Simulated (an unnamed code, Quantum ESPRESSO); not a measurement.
# Calculated records

## Complex bands of MgO, rock salt type, lattice constant set to 4.26 Å

Symmetry: Fm-3m, No. 225, cubic system. The conventional cell has a = 4.260 Å, b = 4.260 Å, c = 4.260 Å, α = 90.00°, β = 90.00°, γ = 90.00°. Nearest to Mg lie 6 O at 2.13 Å. O has 6 Mg at 2.13 Å nearest. Farther neighbours and most contacts between anions are not listed.

```xyz
4
Lattice="3.0123 0.0000 0.0000 0.0000 3.0123 0.0000 0.0000 0.0000 4.2600" Properties=species:S:1:pos:R:3 pbc="T T T"
Mg    0.0000    0.0000    0.0000
O     1.5061    1.5061    0.0000
Mg    1.5061    1.5061    2.1300
O     0.0000    0.0000    2.1300
```

- method: plane-wave DFT, PBE, GBRV ultrasoft pseudopotentials (and 2 further levels or steps)
- program: Quantum ESPRESSO 7.5 and the unnamed code
- settings of one run: cutoff 40 Ry, fixed occupations, nbnd 20, SCF threshold 1.00e-9 Ry, gbrv-pbe-1.5 potentials, 8×8×6 k-mesh
- notes: A semilocal gap is too small, often by a third to a half and by more in narrow-gap crystals, so real barriers decay faster.
- gap on the SCF mesh: 4.44 eV
- smallest κ at mid-gap among the four k points, at the zone centre: 0.318 Å⁻¹
- peak of the smallest κ in the stop band at the zone centre: 0.318 Å⁻¹
- peak of the smallest κ in the stop band at (1/4, 0): 0.634 Å⁻¹
- energy of the peak at the zone centre, over the highest filled level: 2.07 eV
- peak at the zone centre by the unnamed code: 0.317 Å⁻¹

With a gap of 4.44 eV on the mesh, the smallest κ at mid-gap among the four k points, at the zone centre is 0.318 Å⁻¹ (PBE, GBRV ultrasoft). For a barrier with the Fermi level at mid-gap the slowest state found, at the zone centre, loses a factor of ten in probability every 3.6 Å or so.

Measured cost (PBE, MgO, 4 atoms), on shared hosts:

| program | run | k-mesh | cutoff | hardware | wall time |
| --- | --- | --- | --- | --- | --- |
| unnamed code | SCF and transmission | 8×8×6 | 420 eV | 2 threads of Arm Neoverse V1 | 9.3 s |

Each time is that of one step. Some steps read the files of earlier runs, which need not all be listed here.

[Logs are printed without paths, hosts, clocks, repeated set-up lines and the standing remarks that a program may print on its own settings, such as how far it seeks lower states.]

[Hosts, paths, dates, database ids (printed as entryN), source tags and the programs' standing remarks are cut or masked in the printed files.]

[Maps of the electrostatic potential energy from the unnamed code leave out the sawtooth potential of an applied field or a dipole correction, so their vacuum need not be flat; planar profiles and work functions include it.]
